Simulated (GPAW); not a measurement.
Entries from a set of simulations; values are calculated unless marked as measured.

```xyz
16
Lattice="0.000 5.604 5.604 5.604 0.000 5.604 5.604 5.604 0.000" Properties=species:S:1:pos:R:3 pbc="T T T" subject="Near-edge structure at the Zn K edge of zinc-blende (ZnS)₁₋ₓ(ZnSe)ₓ at x = 0.75" method="X-ray absorption from dipole matrix elements to empty bands, plane-wave PAW LDA (and 2 further levels or steps)" program="GPAW 26.7.0" settings_of_one_run="absorber element Zn, edge K, core hole XCH, cutoff 400 eV, 3×3×3 k-mesh, smearing width 0.04 eV, charge keyword -1 e, hole distance 7.925 Å, k mesh spectrum 4×4×4, empty bands 180, core width tabulated 1.67 eV" cost="6 runs, 14 min in all on 4 MPI ranks of AMD EPYC 7R13 (Zen 3), shared host (the runs of this entry)" absorber_and_edge="Zn K, atom 1 of the ground-state input (counted from 1)" surroundings="1 S at 2.36 Å and 3 Se at 2.45 Å (distorted tetrahedral)" highest_intensity_below_24_ev="5.0 eV above the zero, height 2.05" photon_energy_of_the_zero_with_the_added_terms="9642.3 eV (raw 9673.1 eV; LDA puts this hole about 19 eV below PBE, itself good to a few eV)"
Zn    5.573    5.565    0.048
Se    1.407    1.405    1.404
Zn    2.842    2.835    0.022
S     4.200    4.198    1.391
Zn    8.412    5.606    2.815
Se    4.211    1.407    4.214
Zn    5.592    8.407    8.329
Se    6.997    4.199    4.200
Zn    5.603    8.411    2.811
Se    1.408    4.215    4.201
Zn    8.403    5.602    8.309
Se    4.199    6.994    4.195
Zn    8.365    8.374    5.640
Se    4.207    4.210    7.002
Zn    5.648    5.649    5.641
S     7.002    7.014    7.003
```

[Logs are printed without paths, hosts, clocks, repeated set-up lines and the standing remarks that a program may print on its own settings, such as how far it seeks lower states.]

[Hosts, paths, dates, database ids (printed as entryN), source tags and the programs' standing remarks are cut or masked in the printed files.]

[Lists of maxima count a maximum above −3 eV only where it reaches 4 % of the highest in the window and stands out from its surroundings by 2 % of it (1.5 % where it reaches 55 %); shoulders and weaker maxima are passed over, and of the rest the first, up to two pre-edge ones and the few strongest are named.]
